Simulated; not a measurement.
# ZrPbO3 in Ima2, a phase reached by a soft mode: following an unstable mode, part 3 of 3

Which phase does ZrPbO3 in Ima2, a phase reached by a soft mode fall into along its unstable mode, and how much energy does it gain?

DFT PBEsol, scalar-relativistic, plane waves, PAW; PAW set soft_1.

So far. Step 5 (Energy along the mode, all amplitudes (two of the runs …): The lowest of the steps tried is at 0.14 Å, 0.251 meV/atom below the parent; the bottom of the well need not coincide with a step. Step 7 (The new phase in its own primitive cell): The largest force component left is 0.28 meV/Å and the pressure is 0.001 GPa, within the tolerances set. The cell now holds 14.22 Å³/atom.

### 8. Modes of the new phase

A relaxed structure may still be a saddle point, so its zone-centre modes are computed. The response to a homogeneous field gives the Born charges and the dielectric tensor.

Input file input.yaml:

```yaml
crystal:
  lattice:
    - [2.9213342743, 1.6866331297, 4.8097493716]
    - [-2.9213342743, 1.6866331297, 4.8097493716]
    - [0.0, -3.3732662594, 4.8097493716]
  atoms:
    - { symbol: Pb, position: [0.2352946019, 0.2352946019, 0.2352946019] }
    - { symbol: Pb, position: [0.7352946019, 0.7352946019, 0.7352946019] }
    - { symbol: Zr, position: [0.0053713552, 0.0053713552, 0.0053713552] }
    - { symbol: Zr, position: [0.5053713552, 0.5053713552, 0.5053713552] }
    - { symbol: O, position: [0.2124440418, 0.3131308535, 0.7853398513] }
    - { symbol: O, position: [0.8131308535, 0.7124440418, 0.2853398513] }
    - { symbol: O, position: [0.2853398513, 0.8131308535, 0.7124440418] }
    - { symbol: O, position: [0.7853398513, 0.2124440418, 0.3131308535] }
    - { symbol: O, position: [0.7124440418, 0.2853398513, 0.8131308535] }
    - { symbol: O, position: [0.3131308535, 0.7853398513, 0.2124440418] }
kpoints:
  mp_grid: { grid: [6, 6, 6] }
hamiltonian:
  xc: pbesol
  pseudopotentials: { kind: paw, paw: { folder: soft_1 }, xc_functional: pbe }
scf:
  occupations: { method: fixed }
output:
  eigenvalues: true
phonons:
  method: dfpt
  dielectric: true
  rigid_motions: translations
```

Launch:

```console
$ dft run input.yaml --threads 8 --pin off --max-ram 16384MiB --backend cpu --events-out ev --progress --plain --runs-dir out
```

Numbers of over 12 decimals in the logs are rounded to 6 here.

Output:

```text
[...]
Crystal: 10 atoms, lattice volume = 142.192 Å³
Basis set: ecut = 420 eV, 2735 PW (Γ), exchange–correlation on 80×80×80 points (8 copies of the dense FFT grid, shifted against one another)
Bands: 54, of which v1, the nominal top of the filled ones, is band 44 counted from 1 (43 counted from 0)
Symmetry: 6 space group operations
k-points: 112 of 216 (irreducible under 1 space group operation, time reversal used)
[...]
SCF iter   1: F=—  HF=-35148.551485 eV  |F-HF|=—  |Δ(HF+E_count)|=         —  Δρ=5.11e-2  dr2=5.94e0  ethr=3.10e-3  ⟨swp⟩=5.0  Hψ=19764  notcnv=0  defer=767
[...]
SCF iter  10: F=-35146.697594 eV  HF=-35146.697594 eV  |F-HF|=7.28e-12  |Δ(HF+E_count)|=  3.49e-10  Δρ=1.68e-7  dr2=3.89e-11  ethr=1.00e-12  ⟨swp⟩=15.2  Hψ=42490  notcnv=0
SCF 1 converged in 10 iterations: F = -35146.697594 eV  dr2 = 3.89e-11
[...]
NSCF: frozen V_eff on 6 k-points
[...]
Bands: 45, of which v1, the nominal top of the filled ones, is band 44 counted from 1 (43 counted from 0)
k-points: 28 of 216 (time reversal used)
[...]
Eigensolver: Dense (28 Hₖ)
SCF iter   1: F=—  HF=-35146.423121 eV  |F-HF|=—  |Δ(HF+E_count)|=         —  Δρ=5.36e-4  dr2=1.03e-4  ethr=1.00e-1
[...]
SCF iter   5: F=-35146.423261 eV  HF=-35146.423261 eV  |F-HF|=2.18e-9  |Δ(HF+E_count)|=   1.99e-7  Δρ=1.69e-6  dr2=4.35e-9  ethr=2.05e-10
SCF 1 converged in 5 iterations: F = -35146.423261 eV  dr2 = 4.35e-9
[...]
DFPT response loops at Γ: preconditioner auto → none (the input reference at scf.mixing.eps_inf says where Resta's filter doesn't serve); β = 0.50; Broyden in place of MSR1
SCF converged after 10 iterations
Free energy (F): -35146.697594 eV
[...]
Internal energy: -35146.697594 eV  (E = F + TS)
E sigma→0 (E₀):  -35146.697594 eV
Fermi energy:    9.871242 eV
[...]
--- Band table (eV; the first three rows and the last of 112) ---
  k-point 0: bands = [... 40 lower, 8.9494, 9.2412, 9.2412, 9.4715, 13.4154, 13.4154, 13.7767, 15.7783, ... 6 higher]
  k-point 1: bands = [... 40 lower, 8.8425, 9.1625, 9.1643, 9.4974, 13.5706, 13.5740, 13.8403, 15.1150, ... 6 higher]
  k-point 2: bands = [... 40 lower, 8.6965, 8.9528, 8.9821, 9.4501, 13.6835, 13.6979, 14.2096, 14.3502, ... 6 higher]
  k-point 111: bands = [... 40 lower, 8.5730, 8.5730, 9.4700, 9.4700, 13.2905, 13.2905, 14.7283, 14.7283, ... 6 higher]
[...]
ASR residual: 7.162e-5 → 0.000e0 eV/Å²; symmetrization residual: 4.723e-6 eV/Å²
[...]
ε∞ (high-frequency dielectric tensor):
        6.340461     0.000000    -0.000000
        0.000000     6.340461    -0.000000
       -0.000000    -0.000000     6.046354
  ε⁰ (static dielectric tensor: ions relaxed, cell fixed):
       83.636751     0.000000    -0.000000
        0.000000    83.636751    -0.000000
       -0.000000    -0.000000    44.124401
  ε⁰ − ε∞ (ionic part):
       77.296290     0.000000    -0.000000
        0.000000    77.296290    -0.000000
       -0.000000    -0.000000    38.078046
[...]
Born effective charges Z* (e; rows j = field, columns β = displacement):
    site 0:
         3.57041   -0.00247    0.00000
         0.00247    3.57041   -0.00000
         0.00000   -0.00000    3.30584
    site 1:
         3.57041    0.00247   -0.00000
        -0.00247    3.57041   -0.00000
         0.00000   -0.00000    3.30584
    site 2:
         5.95898    0.03512    0.00000
        -0.03512    5.95898    0.00000
         0.00000    0.00000    5.48133
    site 3:
         5.95898   -0.03512    0.00000
         0.03512    5.95898    0.00000
         0.00000    0.00000    5.48133
    site 4:
        -2.29073    0.00610   -0.27784
        -0.10195   -4.06219   -0.92662
        -0.32492   -0.93061   -2.92905
    site 5:
        -2.29073   -0.00610    0.27784
         0.10195   -4.06219   -0.92662
         0.32492   -0.93061   -2.92905
    site 6:
        -3.57783   -0.84505    0.66356
        -0.73701   -2.77510    0.70393
         0.64347    0.74669   -2.92905
    site 7:
        -3.66083   -0.68908    0.94140
        -0.79713   -2.69209    0.22269
         0.96839    0.18392   -2.92905
    site 8:
        -3.66083    0.68908   -0.94140
         0.79713   -2.69209    0.22269
        -0.96839    0.18392   -2.92905
    site 9:
        -3.57783    0.84505   -0.66356
         0.73701   -2.77510    0.70393
        -0.64347    0.74669   -2.92905
  Z* charge neutrality: 1.737e-2 e pre-enforcement
[...]
optical modes at Γ without the LO–TO term, one row a degenerate level:
      ω (cm⁻¹)  modes    IR ((D/Å)²/amu)
         57.24      2             6.2372
[...]
optical modes at Γ + LO–TO along q̂ = [1.0000, 0.0000, 0.0000]:
      ω (cm⁻¹)  modes    IR ((D/Å)²/amu)
[...]
optical modes at Γ + LO–TO along q̂ = [0.0000, 1.0000, 0.0000]:
      ω (cm⁻¹)  modes    IR ((D/Å)²/amu)
[...]
optical modes at Γ + LO–TO along q̂ = [0.0000, 0.0000, 1.0000]:
      ω (cm⁻¹)  modes    IR ((D/Å)²/amu)
[...]
199.45      2           105.4722
        217.93      1             0.0000
        247.97      2             2.5967
        273.82      2             8.4990
        280.02      1             0.0000
        320.55      2             0.0591
        349.55      1             0.0000
        392.03      1            18.1949
        488.25      2            80.5777
        539.73      2             0.4236
        637.96      1            81.5297
        770.54      1             0.0000
```

Elapsed: 2.7 min, on 8 threads of Arm Neoverse V2, shared host; peak memory 3.7 GiB.

Numbers from this step:

* sum-rule residual before enforcement: 7.16e-5 eV/Å²
* miss of the charge sum rule: 0.01737 e
* estimated error of the dielectric tensor: 0.02758
* estimated error of the Born charges: 0.02543 e
* point group: 3m
* highest optical mode at the zone centre (no LO-TO term): 770.5 cm⁻¹
* lowest optical zone-centre mode: 57.24 cm⁻¹
* mean high-frequency dielectric constant: 6.242
* largest Born charge (third of the trace): 5.800 e
* mean static dielectric constant: 70.47
* top of the zone-centre spectrum with the field: 770.5 cm⁻¹

Without the LO-TO term. Patterns of degenerate modes are one choice out of their space. The modes at Γ (shares of kinetic energy by element, %):

| mode | frequency (cm⁻¹) | symmetry | Pb % | Zr % | O % |
| --- | --- | --- | --- | --- | --- |
| 1 | 0.0 | acoustic | 60 | 26 | 14 |
| 2 | 0.0 | acoustic | 60 | 26 | 14 |
| 3 | 0.0 | acoustic | 60 | 26 | 14 |
| 4 | 57.2 | E | 88 | 4 | 8 |
| 5 | 57.2 | E | 88 | 4 | 8 |
| 6 | 79.4 | E | 45 | 18 | 37 |
| 7 | 79.4 | E | 45 | 18 | 37 |
| 8 | 81.4 | A2 | 96 | 3 | 1 |
| 9 | 99.8 | A1 | 30 | 21 | 49 |
| 10 | 148.7 | E | 3 | 2 | 95 |
| 11 | 148.7 | E | 3 | 2 | 95 |
| 12 | 166.7 | A1 | 10 | 25 | 64 |
| 13 | 199.4 | E | 2 | 51 | 47 |
| 14 | 199.4 | E | 2 | 51 | 47 |
| 15 | 217.9 | A2 | 1 | 2 | 97 |
| 16 | 236.8 | A1 | 0 | 25 | 75 |
| 17 | 248.0 | E | 0 | 4 | 96 |
| 18 | 248.0 | E | 0 | 4 | 96 |
| 19 | 273.8 | E | 1 | 86 | 13 |
| 20 | 273.8 | E | 1 | 86 | 13 |
| 21 | 280.0 | A2 | 4 | 94 | 2 |
| 22 | 320.6 | E | 1 | 0 | 99 |
| 23 | 320.6 | E | 1 | 0 | 99 |
| 24 | 349.6 | A2 | 0 | 0 | 100 |
| 25 | 488.2 | E | 0 | 3 | 97 |
| 26 | 488.2 | E | 0 | 3 | 97 |
| 27 | 513.8 | A1 | 0 | 3 | 97 |
| 28 | 539.7 | E | 0 | 5 | 95 |
| 29 | 539.7 | E | 0 | 5 | 95 |
| 30 | 770.5 | A2 | 0 | 0 | 100 |

Displacements in mode 5 (57.2 cm⁻¹), the largest set to 1:
```
Pb1  1.00 -0.22  0.00
Pb2 -0.75  0.69  0.00
Zr3 -0.27 -0.22  0.00
Zr4 -0.02 -0.35  0.00
O5  -0.19 -0.31 -0.10
O6  -0.41 -0.50  0.23
O7  -0.12 -0.35  0.13
O8  -0.20 -0.64 -0.25
O9  -0.13 -0.68 -0.35
O10 -0.48 -0.46  0.35
```

Displacements in mode 26 (488.2 cm⁻¹), the largest set to 1:
```
Pb1  0.01  0.00  0.00
Pb2  0.00  0.01  0.00
Zr3  0.08  0.13  0.00
Zr4  0.10  0.12  0.00
O5   0.18 -0.94 -0.92
O6   0.36 -0.89 -0.88
O7  -0.94 -0.41  1.00
O8  -1.00 -0.23  0.97
O9   0.12  0.47 -0.12
O10  0.20  0.44 -0.05
```

Optical modes at the zone centre, without and with the macroscopic field of the longitudinal modes; each column is sorted by frequency, so a row need not hold one and the same mode. Modes with and without the field, by row:

| rank among optical modes | no field (cm⁻¹) | q along (1, 0, 0) (cm⁻¹) | q along (0, 0, 1) (cm⁻¹) |
| --- | --- | --- | --- |
| 1 | 57.2 | 57.2 | 57.2 |
| 2 | 57.2 | 60.4 | 57.2 |
| 3 | 79.4 | 79.4 | 79.4 |
| 4 | 79.4 | 81.4 | 79.4 |
| 5 | 81.4 | 99.8 | 81.4 |
| 6 | 99.8 | 114.2 | 126.4 |
| 7 | 148.7 | 148.7 | 148.7 |
| 8 | 148.7 | 149.6 | 148.7 |
| 9 | 166.7 | 166.7 | 173 |
| 10 | 199.4 | 199.4 | 199.4 |
| 11 | 199.4 | 217.9 | 199.4 |
| 12 | 217.9 | 236.8 | 217.9 |
| 13 | 236.8 | 246.6 | 248 |
| 14 | 248 | 248 | 248 |
| 15 | 248 | 268.2 | 273.8 |
| 16 | 273.8 | 273.8 | 273.8 |
| 17 | 273.8 | 280 | 280 |
| 18 | 280 | 320.5 | 320.6 |
| 19 | 320.6 | 320.6 | 320.6 |
| 20 | 320.6 | 349.6 | 349.6 |
| 21 | 349.6 | 365.9 | 392 |
| 22 | 488.2 | 488.2 | 488.2 |
| 23 | 488.2 | 513.8 | 488.2 |
| 24 | 513.8 | 539.4 | 539.7 |
| 25 | 539.7 | 539.7 | 539.7 |
| 26 | 539.7 | 650 | 638 |
| 27 | 770.5 | 770.5 | 770.5 |

Born charge (rows field, columns displacement) (e), principal values of the symmetric part by kind of site:

| atom | atoms with these values | low | middle | high | mean |
| --- | --- | --- | --- | --- | --- |
| Pb1 | 2 | 3.31 | 3.57 | 3.57 | 3.48 |
| Zr3 | 2 | 5.48 | 5.96 | 5.96 | 5.80 |
| O5 | 6 | -4.60 | -2.59 | -2.09 | -3.09 |

In full for Zr3:

```
 5.96  0.04  0.00
-0.04  5.96  0.00
 0.00  0.00  5.48
```

High-frequency dielectric tensor:

```
6.34 0.00 0.00
0.00 6.34 0.00
0.00 0.00 6.05
```

Static dielectric tensor (ions relaxed, fixed cell):

```
83.64  0.00  0.00
 0.00 83.64  0.00
 0.00  0.00 44.12
```

Transverse modes. Lines of the infrared spectrum (strongest = 100):

| position (cm⁻¹) | label | relative intensity |
| --- | --- | --- |
| 57 | E | 5.9 |
| 79 | E | 31 |
| 81 | A2 | 0.0 |
| 100 | A1 | 13 |
| 149 | E | 1.3 |
| 167 | A1 | 3.9 |
| 199 | E | 100 |
| 218 | A2 | 0.0 |
| 237 | A1 | 51 |
| 248 | E | 2.5 |
| 274 | E | 8.1 |
| 280 | A2 | 0.0 |
| 320 | E | 0.1 |
| 350 | A2 | 0.0 |
| 488 | E | 76 |
| 514 | A1 | 28 |
| 540 | E | 0.4 |
| 770 | A2 | 0.0 |

Before it was imposed, the acoustic sum rule was missed by 7.2e-5 eV/Å² and the charge sum rule by 0.017 e. Small misses are needed for a sound result but don't prove that mesh and cutoff are converged. The lowest optical mode is real, 57.2 cm⁻¹.

### 9. The phases reached

The phases reached along the modes that were followed are set side by side.

Energies are those of the first relaxation, on the mesh of the frozen mode; space group, volume and gap are those of the last relaxation. Phases, by row:

| mode frozen in | space group | energy from parent (meV/atom) | volume (Å³/atom) | gap on mesh (eV) | lowest zone-centre optical mode (cm⁻¹) | largest shift (Å) |
| --- | --- | --- | --- | --- | --- | --- |
| parent | Ima2 | 0 | 14.21 | 2.71 | – | – |
| q = (0, 0, 0), 36i cm⁻¹ | R3c | -1.81 | 14.22 | 2.958 | 57.2 | 0.275 |

### 10. What came out

```
unstable mode of the parent                                                      : q = (0, 0, 0), 36i cm⁻¹
depth at the lowest point sampled                                                : 0.251 meV/atom
largest atomic shift at that point                                               : 0.14 Å
space group reached (within 0.01 Å)                                              : R3c
energy gained over the parent (first relaxation, on the mesh of the frozen mode) : 1.81 meV/atom
volume per atom, phase reached                                                   : 14.2 Å³
gap on the k-mesh, phase reached                                                 : 2.96 eV
lowest optical zone-centre mode, phase reached                                   : 57.2 cm⁻¹
highest optical mode at the zone centre (no LO-TO term), phase reached           : 771 cm⁻¹
```

**Reading.** Along this mode the structure falls into R3c, 1.81 meV/atom below the parent. At the parent's cell the well is 0.251 meV/atom deep on the steps tried, with its lowest point at a shift of 0.14 Å. Relaxing atoms and cell changes the gain by +1.56 meV/atom against the lowest step (energies at zero smearing). Most of the total comes from this relaxation. The new phase has no imaginary mode at the zone centre of its cell; other wavevectors were not checked. How so shallow a well moves with the k mesh was not tested. Each path keeps the symmetry of its pattern, so a lower phase may lie along a pattern not tried. Spin-orbit coupling is left out, which can matter for the heavy elements here. The PAW files were made for PBE and serve the other functionals too. The starting cell was built on a prototype and not taken from a measurement, so the phase need not exist.

[Logs are printed without paths, hosts, clocks, repeated set-up lines and the standing remarks that a program may print on its own settings, such as how far it seeks lower states.]

[Hosts, paths, dates, database ids (printed as entryN), source tags and the programs' standing remarks are cut or masked in the printed files.]
